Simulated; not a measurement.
**Twisted silicene bilayer, 87.80° (52 atoms): cost and accuracy of settings**

One fixed geometry of twisted silicene bilayer, 87.80° (52 atoms) is solved on a ladder of settings. A setting counts as converged where the r.m.s. difference of forces stays under 1 % of the r.m.s. force.

Calculated with an electronic-structure code; Kohn-Sham DFT, PBE+D4, PAW (set soft_2), plane waves.

### Step 1. The structure

The cell holds 52 atoms: 52 Si. Cell: a = 13.917 Å, b = 13.917 Å, c = 20.140 Å, α = 90.0°, β = 90.0°, γ = 120.0°. It derives from Si (silicene). Silicene (a = 3.86 Å) under silicene (a = 3.86 Å), bilayer, commensurate cell of 13 unit cells a layer, twist 87.80 deg; facing planes 3.26 Å apart; 16 Å of vacuum; layers as built, displaced by a Gaussian of 0.01 Å. Regions: layer 1, 26 atoms (26 Si); layer 2, 26 atoms (26 Si). Vacuum lies along c.

Limits known from the start: Beside vacuum, support functions can miss their usual error bounds without a warning.

### Step 2. Plane-wave single point

The first run fixes the reference, at a cutoff of 420 eV.

The input, input.yaml:

```yaml
crystal:
  lattice:
    - [13.9174, 0.0, 0.0]
    - [-6.9587, 12.05282, 0.0]
    - [0.0, 0.0, 20.14]
  atoms:
    - { symbol: Si, position: [0.12761, 0.17888, 0.41904] }
    - { symbol: Si, position: [0.18014, 0.05155, 0.39677] }
    - { symbol: Si, position: [0.20541, 0.48779, 0.41971] }
    - { symbol: Si, position: [0.25795, 0.35979, 0.39734] }
    - { symbol: Si, position: [0.28269, 0.79544, 0.41888] }
    - { symbol: Si, position: [0.33219, 0.66623, 0.3974] }
    - { symbol: Si, position: [0.35843, 0.1007, 0.41871] }
    - { symbol: Si, position: [0.41006, 0.97353, 0.39728] }
    - { symbol: Si, position: [0.43515, 0.40871, 0.41942] }
    - { symbol: Si, position: [0.48593, 0.28188, 0.39762] }
    - { symbol: Si, position: [0.51126, 0.71752, 0.41943] }
    - { symbol: Si, position: [0.56476, 0.58918, 0.39709] }
    - { symbol: Si, position: [0.59023, 0.02667, 0.41951] }
    - { symbol: Si, position: [0.64055, 0.89777, 0.397] }
    - { symbol: Si, position: [0.66552, 0.33283, 0.41892] }
    - { symbol: Si, position: [0.71827, 0.20585, 0.39729] }
    - { symbol: Si, position: [0.74207, 0.64027, 0.41887] }
    - { symbol: Si, position: [0.79618, 0.51327, 0.39666] }
    - { symbol: Si, position: [0.82025, 0.9482, 0.42012] }
    - { symbol: Si, position: [0.8707, 0.81956, 0.39769] }
    - { symbol: Si, position: [0.89841, 0.25665, 0.41975] }
    - { symbol: Si, position: [0.94953, 0.12841, 0.39763] }
    - { symbol: Si, position: [0.97342, 0.56362, 0.41939] }
    - { symbol: Si, position: [0.02515, 0.43537, 0.39753] }
    - { symbol: Si, position: [0.05191, 0.87249, 0.41936] }
    - { symbol: Si, position: [0.10247, 0.74348, 0.39703] }
    - { symbol: Si, position: [0.25652, 0.89837, 0.60318] }
    - { symbol: Si, position: [0.20492, 0.71694, 0.58128] }
    - { symbol: Si, position: [0.3328, 0.66545, 0.6028] }
    - { symbol: Si, position: [0.28135, 0.48626, 0.58208] }
    - { symbol: Si, position: [0.56571, 0.97507, 0.60289] }
    - { symbol: Si, position: [0.51342, 0.7958, 0.58016] }
    - { symbol: Si, position: [0.17997, 0.12864, 0.60252] }
    - { symbol: Si, position: [0.12886, 0.94956, 0.58056] }
    - { symbol: Si, position: [0.40973, 0.43562, 0.60296] }
    - { symbol: Si, position: [0.35992, 0.25651, 0.58099] }
    - { symbol: Si, position: [0.64399, 0.74487, 0.60265] }
    - { symbol: Si, position: [0.58857, 0.56405, 0.58133] }
    - { symbol: Si, position: [0.87206, 0.05123, 0.60196] }
    - { symbol: Si, position: [0.82265, 0.87251, 0.58136] }
    - { symbol: Si, position: [0.48766, 0.20604, 0.60375] }
    - { symbol: Si, position: [0.43618, 0.0266, 0.58038] }
    - { symbol: Si, position: [0.71896, 0.51284, 0.60316] }
    - { symbol: Si, position: [0.6663, 0.33381, 0.58133] }
    - { symbol: Si, position: [0.94856, 0.82093, 0.60246] }
    - { symbol: Si, position: [0.89821, 0.6416, 0.58115] }
    - { symbol: Si, position: [0.79323, 0.28111, 0.60264] }
    - { symbol: Si, position: [0.74279, 0.10165, 0.58032] }
    - { symbol: Si, position: [0.02499, 0.58975, 0.60277] }
    - { symbol: Si, position: [0.97501, 0.41023, 0.58147] }
    - { symbol: Si, position: [0.10286, 0.35885, 0.60219] }
    - { symbol: Si, position: [0.05152, 0.18045, 0.58096] }
kpoints:
  mp_grid: { grid: [3, 3, 1] }
hamiltonian:
  xc: pbe
  dispersion: d4
scf:
  occupations: { method: fermi_dirac, width: 0.05 }
output:
  forces: true
  populations: true
  dos:
    method: { smearing: { sigma: 0.1 } }
    de: 0.1
    projected:
      site_lists:
        Si: [Si]
        layer_1: [0, 1, 2, 3, 4, 5, 6, 7, 8, 9, 10, 11, 12, 13, 14, 15, 16, 17, 18, 19, 20, 21, 22, 23, 24, 25]
        layer_2: [26, 27, 28, 29, 30, 31, 32, 33, 34, 35, 36, 37, 38, 39, 40, 41, 42, 43, 44, 45, 46, 47, 48, 49, 50, 51]
  eigenvalues: true
  write_density: true
  write_potential: true
  volumetric_format: npy
```

Started as:

```
> dft run input.yaml --threads 4 --pin off --max-ram 8192MiB --backend cpu --events-out ev --progress --plain --runs-dir out
```

Numbers of over 12 decimals in the logs are rounded to 6 here.

Log:

```text
Engine: dft, x86_64-unknown-linux-gnu
Pseudopotentials: kind: paw
Pseudopotential: Si, paw, valence charge 4, recommended cutoff 420 eV (normal), Si.paw
Functional definition: PBE
  parameter kappa = 0.804
  parameter beta = 0.066725
  exchange = pbe_x(kappa = kappa, mu = beta*pi^2/3)
  correlation = pbe_c(beta = beta)
Crystal: 52 atoms, lattice volume = 3378.362 Å³
Basis set: ecut = 420 eV, 66097 PW (Γ), exchange–correlation on 192×192×270 points (8 copies of the dense FFT grid, shifted against one another)
Bands: 156, of which v1, the nominal top of the filled ones, is band 104 counted from 1 (103 counted from 0)
Symmetry: 1 space group operations
Space group: P1 (ITA 1), of the structure as read, at distance tolerance 1.5e-4 Å
k-points: 5 of 9 (time reversal used)
Non-local potential: Si, projectors of the file, l = 0: 2, l = 1: 2, l = 2: 2
PAW form: soft (Blöchl's): semilocal exchange-correlation on the pseudo side does not see the compensation charge
PAW one-centre angular grid: Si, 110 points (default); XC on 64 Gauss nodes
Initial density: superposition of atomic densities (neutral atoms: chi_scale 0, normalization atom), corrected by the library's trained network
Initial wavefunctions: pseudopotential atomic-orbital guess
Functional: x = pbe(κ = 0.804, μ = 0.219515), c = pbe(β = 0.066725)
SCF iter   1: F=—  HF=-33045.131638 eV  |F-HF|=—  |Δ(HF+E_count)|=         —  Δρ=1.63e-3  dr2=2.28e-1  ethr=1.77e-3  ⟨swp⟩=7.2  Hψ=4195  notcnv=0  defer=112
preconditioner: auto → LDOS  [metal: Δε(μ)=0.012 eV  Ē_g=7.059 eV  σ=0.050 eV  W_gap=0.06  n_scr=298 (ndim 8)  ℏωp=9.2 eV  f_vac=0.572  D(μ)=13.77/eV (n_scr^D=34)  β→1.0]
SCF iter   2: F=—  HF=-33045.165426 eV  |F-HF|=—  |Δ(HF+E_count)|=   3.38e-2  Δρ=9.86e-4  dr2=1.57e-1  ethr=1.10e-4  ⟨swp⟩=3.0  Hψ=1659  notcnv=0  defer=147
SCF iter   3: F=—  HF=-33045.138000 eV  |F-HF|=—  |Δ(HF+E_count)|=   2.74e-2  Δρ=2.63e-4  dr2=8.74e-3  ethr=7.57e-5  ⟨swp⟩=2.6  Hψ=997  notcnv=0  defer=147
SCF iter   4: F=—  HF=-33045.137354 eV  |F-HF|=—  |Δ(HF+E_count)|=   6.46e-4  Δρ=8.42e-5  dr2=8.54e-4  ethr=4.20e-6  ⟨swp⟩=2.0  Hψ=1073  notcnv=0  defer=147
SCF iter   5: F=—  HF=-33045.137296 eV  |F-HF|=—  |Δ(HF+E_count)|=   5.75e-5  Δρ=3.16e-5  dr2=7.95e-5  ethr=4.11e-7  ⟨swp⟩=2.2  Hψ=1128  notcnv=0  defer=147
SCF iter   6: F=—  HF=-33045.136977 eV  |F-HF|=—  |Δ(HF+E_count)|=   3.20e-4  Δρ=1.03e-5  dr2=1.55e-5  ethr=3.82e-8  ⟨swp⟩=2.0  Hψ=1052  notcnv=0  defer=147
SCF iter   7: F=—  HF=-33045.136980 eV  |F-HF|=—  |Δ(HF+E_count)|=   2.76e-6  Δρ=4.41e-6  dr2=2.25e-6  ethr=7.43e-9  ⟨swp⟩=2.6  Hψ=1030  notcnv=0  defer=147
SCF iter   8: F=—  HF=-33045.136980 eV  |F-HF|=—  |Δ(HF+E_count)|=   1.69e-8  Δρ=2.19e-6  dr2=8.44e-7  ethr=1.08e-9  ⟨swp⟩=2.0  Hψ=1002  notcnv=0  defer=147
SCF iter   9: F=-33045.136980 eV  HF=-33045.136980 eV  |F-HF|=1.63e-8  |Δ(HF+E_count)|=   2.77e-9  Δρ=9.21e-7  dr2=8.80e-8  ethr=4.81e-11  ⟨swp⟩=22.2  Hψ=8538  notcnv=0
SCF 1 converged in 9 iterations: F = -33045.136980 eV  dr2 = 8.80e-8
  greatest PAW one-centre occupation: 0.652 electrons in one spin orbital (limit 2), on the Si atom at site 30 (counted from 0), in its partial waves of l = 0
SCF converged after 9 iterations
Free energy (F): -33045.136980 eV
Harris-Foulkes:  -33045.136980 eV  (|F-HF|=1.63e-8)
Internal energy: -33045.024372 eV  (E = F + TS)
E sigma→0 (E₀):  -33045.080676 eV
Entropy (-TS):   -0.112608 eV (-2.166 meV/atom)
Fermi energy:    -1.271709 eV
--- Per-component energies (eV) ---
  E_band       = -1296.774709
  E_kinetic    = 2030.484482
  E_local      = -36567.626095  (includes V_loc(G=0)·N_el)
  E_nonlocal   = 1360.035728
  E_hartree    = 17187.784639
  E_xc         = -2828.034933
  E_vxc        = -2372.163499  (∫ρ·V_xc dr)
  E_paw        = -26659.099668  (= ΣΔE_a)
  E_vpaw       = -123.073068  (= ΣTr[D̂ρ^β])
  E_aug_tail   = 0.000332  (compensation charges beyond the density's cutoff)
  E_ewald      = 12447.026029
  E_disp       = -15.594885  (pairwise vdW)
  E_smearing   = -0.112608  (= −TS)
  E_closure    = -0.000000  (closes the sum)
  Σ components = -33045.136980   (vs F -33045.136980, Δ=0.00e0)
--- Forces (eV/Å), atoms counted from 1 ---
  atom   1  Si     0.25406502     0.42802620     0.45344240
  atom   2  Si     0.05902725     0.00485489    -0.06884779
  atom   3  Si     0.00533944    -0.17117450     0.39731847
  atom   4  Si    -0.35658869    -0.30176476    -0.05379347
  atom   5  Si    -0.14618124    -0.22487949     0.44685475
  atom   6  Si     0.05762100     0.07607970    -0.22006509
  atom   7  Si    -0.12274386     0.24858987     0.30587602
  atom   8  Si     0.09994046     0.04047017    -0.09353221
  atom   9  Si     0.12380565     0.18959785     0.37370931
  atom  10  Si     0.06558956    -0.21072401    -0.13980561
  atom  11  Si     0.21807165     0.00586073     0.37751578
  atom  12  Si    -0.53522392     0.02766456    -0.02023852
  atom  13  Si     0.12180519     0.07385081     0.30427854
  atom  14  Si     0.15619350    -0.01310262    -0.01598819
[...]
atom  51  Si    -0.13074964    -0.11101821     0.15896067
  atom  52  Si     0.12467970    -0.01768585    -0.47491405
  max |Σ_I F_I| component: 9.56e-6 eV/Å
--- Band table (eV; the first three rows and the last of 5) ---
  k-point 0: bands = ["-12.5801", "-12.2157", "-11.7270", "-11.7044", [... 140 levels ...], "1.4031", "1.4163", "1.4268", "1.4306", "1.5106", "1.5988", "1.6063", "1.6764", "1.6839", "1.7527", "1.7763", "1.7844"]
[...]
--- Löwdin populations: 52 sites ---
  site symbol       q [e]
     0     Si      3.9578
     1     Si      3.9387
     2     Si      3.9661
[...]
51     Si      3.9553
  spilling = 0.012365 (of n_electrons = 208.000000)
```

Wall time 2.2 min (4 threads of AMD EPYC 7R43, shared host); peak memory 5.6 GiB.

Reading the cycles: dr2 is the Hartree energy of the density residual (eV), the measure of convergence; HF is the Harris–Foulkes estimate of the energy, which meets the free energy F at convergence.

The program notes that it cut back its work space to fit the memory limit.

The run gave:

```yaml
free_energy: -33045.1370 eV
free_energy_per_atom: -635.4834 eV/atom
scf_cycles: 9
r_m_s_force_component: 0.239 eV/Å
longest_force: 0.7062 eV/Å
fermi_energy: -1.272 eV
levels_partly_filled_by_over_2_per_cent: 15
potential_in_mid_vacuum_over_the_fermi_level: 4.715 eV
potential_4p5_a_over_the_upper_face: 4.716 eV
potential_4p5_a_under_the_lower_face: 4.715 eV
spilling_of_the_projection: 0.01236
```

The r.m.s. force component of 0.24 eV/Å sets the scale for the differences below.

### Step 3. Isolated slab (cell lengthened by the program)

Periodic images along the normal couple through the vacuum; this run cuts them off.

input.yaml: that of step 2 with these lines changed.

```diff
@@ -7,2 +7,3 @@
     [... the 52 atom lines of step 2 ...]
+  periodic: [true, true, false]
 kpoints:
@@ -18,3 +19,3 @@
   dos:
-    method: { smearing: { sigma: 0.1 } }
+    method: { smearing: { sigma: 0.08 } }
     de: 0.1
```

Log:

```text
Warning: crystal.periodic: the lattice vector that does not repeat stood 0.000° off the slab's normal, 20.140 Å along it as the deck builds it. The run solves the slab on a vector along the normal, 32.142 Å long, with every atom where it was (on the deck's vector they left 15.97 Å outside them, and the widest stretch free of ions among them is 3.22 Å). [...]
crystal.periodic: the lattice vector that does not repeat stood 0.000° off the slab's normal, 20.140 Å along it as the deck builds it. The run solves the slab on a vector along the normal, 32.142 Å long, with every atom where it was (on the deck's vector they left 15.97 Å outside them, [...]
[...]
Crystal: 52 atoms, lattice volume = 5391.555 Å³
Basis set: ecut = 420 eV, 105545 PW (Γ), exchange–correlation on 192×192×432 points (8 copies of the dense FFT grid, shifted against one another)
Bands: 156, of which v1, the nominal top of the filled ones, is band 104 counted from 1 (103 counted from 0)
Symmetry: 1 space group operations
[...]
k-points: 5 of 9 (time reversal used)
[...]
SCF iter   1: F=—  HF=-33045.119161 eV  |F-HF|=—  |Δ(HF+E_count)|=         —  Δρ=1.29e-3  dr2=2.26e-1  ethr=1.77e-3  ⟨swp⟩=9.8  Hψ=5370  notcnv=0  defer=116
[...]
SCF iter   8: F=—  HF=-33045.118108 eV  |F-HF|=—  |Δ(HF+E_count)|=   3.22e-7  Δρ=1.67e-6  dr2=7.97e-7  ethr=9.57e-10  ⟨swp⟩=3.4  Hψ=1453  notcnv=0  defer=147
SCF iter   9: F=-33045.118108 eV  HF=-33045.118108 eV  |F-HF|=9.69e-8  |Δ(HF+E_count)|=   1.25e-7  Δρ=7.23e-7  dr2=8.95e-8  ethr=4.81e-11  ⟨swp⟩=30.8  Hψ=12170  notcnv=0
SCF 1 converged in 9 iterations: F = -33045.118108 eV  dr2 = 8.95e-8
[...]
WARN: The input density's exchange-correlation potential varies sharply where the density is thin. Do not read a vacuum level from v_tot or v_xc, or from such a field of the output density. On a cell that repeats whose density bears no net charge and no dipole along the vacuum's axis use v_es (v_loc + v_h of the components); [...]
SCF converged after 9 iterations
the last check of whether an eigenvalue changes by more than its tolerance under the output density was not made (no_room)
Free energy (F): -33045.118108 eV
[...]
Internal energy: -33045.005499 eV  (E = F + TS)
E sigma→0 (E₀):  -33045.061804 eV
Entropy (-TS):   -0.112609 eV (-2.166 meV/atom)
Fermi energy:    -4.715533 eV
[...]
Σ components = -33045.118108   (vs F -33045.118108, Δ=0.00e0)
--- Forces (eV/Å), atoms counted from 1 ---
  atom   1  Si     0.25407136     0.42803427     0.45337078
  atom   2  Si     0.05903615     0.00486065    -0.06873595
  atom   3  Si     0.00533783    -0.17117917     0.39724473
  atom   4  Si    -0.35658747    -0.30176848    -0.05368197
[...]
atom  52  Si     0.12468571    -0.01767647    -0.47483332
  max |Σ_I F_I| component: 3.29e-5 eV/Å
--- Band table (eV; the first three rows and the last of 5) ---
[...]
° read free of the cell's end (the report's vacuum.weakly_bound_levels)
--- Löwdin populations: 52 sites ---
  site symbol       q [e]
     0     Si      3.9578
     1     Si      3.9387
     2     Si      3.9661
[...]
51     Si      3.9553
  spilling = 0.012365 (of n_electrons = 208.000000)
```

Run time: 4.3 min. Hardware: 4 threads; peak memory 6.5 GiB; 17 min of CPU time.

The program notes that it set the height of the cell itself and the exchange-correlation potential is rough where the density is thin.

Forces differ from the reference by 0.056 meV/Å r.m.s., 0.023 % of their size; the energy by +0.36 meV/atom. It took 2.0 times the reference's time (shared host, so rough).

The run gave:

```yaml
free_energy: -33045.1181 eV
free_energy_per_atom: -635.4830 eV/atom
scf_cycles: 9
r_m_s_force_component: 0.239 eV/Å
longest_force: 0.7061 eV/Å
fermi_energy: -4.716 eV
levels_partly_filled_by_over_2_per_cent: 15
potential_4p5_a_over_the_upper_face: 4.716 eV
potential_4p5_a_under_the_lower_face: 4.714 eV
spilling_of_the_projection: 0.01236
```

Length of the force by element:

| element | coordination | atoms | mean length of the force (eV/Å) | spread | least | most |
| --- | --- | --- | --- | --- | --- | --- |
| Si | all | 52 | 0.382 | 0.159 | 0.0907 | 0.706 |

The mean of these charges, 0.049 e, is only the charge that the projection spills.

Löwdin charges by element (they lack the spilled electrons, 0.049 e an atom on average):

| element | coordination | atoms | mean charge (e) | spread | least | most |
| --- | --- | --- | --- | --- | --- | --- |
| Si | all | 52 | 0.0495 | 0.0093 | 0.0339 | 0.0646 |

By region:

| region | atoms | mean length of the force (eV/Å) |
| --- | --- | --- |
| layer 1 | 26 | 0.359 |
| layer 2 | 26 | 0.406 |

Density of states as counts of states in windows of 0.5 eV (from the Fermi level), total and the larger projections:

| from (eV) | to (eV) | total | Si p | layer 1 | layer 2 | Si s |
| --- | --- | --- | --- | --- | --- | --- |
| -10 | -9.5 | 8.1 | 2.3 | 4.0 | 4.0 | 5.8 |
| -9.5 | -9 | 11.7 | 3.5 | 5.8 | 5.8 | 8.1 |
| -9 | -8.5 | 9.1 | 2.9 | 4.5 | 4.5 | 6.2 |
| -8.5 | -8 | 2.1 | 0.7 | 1.1 | 1.0 | 1.4 |
| -8 | -7.5 | 1.8 | 0.7 | 0.9 | 0.9 | 1.1 |
| -7.5 | -7 | 12.0 | 6.0 | 5.9 | 6.0 | 5.9 |
| -7 | -6.5 | 7.7 | 4.1 | 3.8 | 3.8 | 3.5 |
| -6.5 | -6 | 6.6 | 3.4 | 3.3 | 3.2 | 3.1 |
| -6 | -5.5 | 4.5 | 2.5 | 2.2 | 2.3 | 1.9 |
| -5.5 | -5 | 3.8 | 2.1 | 1.9 | 1.8 | 1.6 |
| -5 | -4.5 | 4.1 | 2.7 | 2.0 | 2.1 | 1.3 |
| -4.5 | -4 | 10.7 | 8.7 | 5.3 | 5.3 | 1.9 |
| -4 | -3.5 | 12.4 | 11.0 | 6.1 | 6.1 | 1.2 |
| -3.5 | -3 | 14.9 | 13.5 | 7.3 | 7.4 | 1.1 |
| -3 | -2.5 | 19.2 | 18.3 | 9.5 | 9.5 | 0.6 |
| -2.5 | -2 | 16.7 | 15.7 | 8.3 | 8.2 | 0.7 |
| -2 | -1.5 | 18.0 | 17.2 | 8.9 | 8.8 | 0.5 |
| -1.5 | -1 | 9.3 | 8.9 | 4.6 | 4.6 | 0.3 |
| -1 | -0.5 | 10.1 | 9.4 | 5.0 | 5.0 | 0.6 |
| -0.5 | 0 | 5.6 | 5.2 | 2.7 | 2.8 | 0.3 |
| 0 | 0.5 | 6.5 | 5.9 | 3.1 | 3.1 | 0.3 |
| 0.5 | 1 | 7.2 | 6.1 | 3.4 | 3.4 | 0.7 |
| 1 | 1.5 | 16.4 | 11.1 | 7.3 | 7.4 | 3.7 |
| 1.5 | 2 | 16.0 | 10.7 | 7.2 | 7.1 | 3.6 |

The curve was stored every 0.100 eV, coarse against its broadening of 0.08 eV, so these counts are rough.

Between -12 and -10 eV lie 20 more states.

The levels nearest the highest filled one (over half full), pooled over k-points and spins:

| level less the highest filled one (eV) | occupation |
| --- | --- |
| -0.117 | 1.83 |
| -0.0833 | 1.70 |
| -0.0704 | 1.63 |
| -0.0057 | 1.09 |
| -1.0e-4 | 1.03 |
| 0 | 1.03 |
| 0.0117 | 0.915 |
| 0.0739 | 0.391 |
| 0.160 | 0.084 |
| 0.166 | 0.075 |
| 0.166 | 0.074 |
| 0.272 | 0.009 |

Planar average of the electrostatic potential energy along the normal, with the Fermi level as zero, after a running mean with a triangular window 4 Å wide at its base:

| height (Å) | potential energy (eV) |
| --- | --- |
| 0.0 | 4.71 |
| 0.9 | 4.71 |
| 1.8 | 4.71 |
| 2.7 | 4.71 |
| 3.7 | 4.71 |
| 4.6 | 4.67 |
| 5.5 | 4.29 |
| 6.4 | 1.87 |
| 7.3 | -3.10 |
| 8.2 | -6.33 |
| 9.1 | -3.80 |
| 10.1 | -0.70 |
| 11.0 | -3.55 |
| 11.9 | -6.34 |
| 12.8 | -3.41 |
| 13.7 | 1.62 |
| 14.6 | 4.23 |
| 15.5 | 4.67 |
| 16.5 | 4.71 |
| 17.4 | 4.72 |
| 18.3 | 4.72 |
| 19.2 | 4.72 |
| 20.1 | 4.72 |
| 21.0 | 4.72 |
| 21.9 | 4.72 |
| 22.9 | 4.72 |
| 23.8 | 4.72 |
| 24.7 | 4.72 |
| 25.6 | 4.72 |
| 26.5 | 4.72 |
| 27.4 | 4.71 |
| 28.3 | 4.71 |
| 29.3 | 4.71 |
| 30.2 | 4.71 |
| 31.1 | 4.71 |
| 32.0 | 4.71 |

[end of part 1 of 3]

[Logs are printed without paths, hosts, clocks, repeated set-up lines and the standing remarks that a program may print on its own settings, such as how far it seeks lower states.]

[Hosts, paths, dates, database ids (printed as entryN), source tags and the programs' standing remarks are cut or masked in the printed files.]
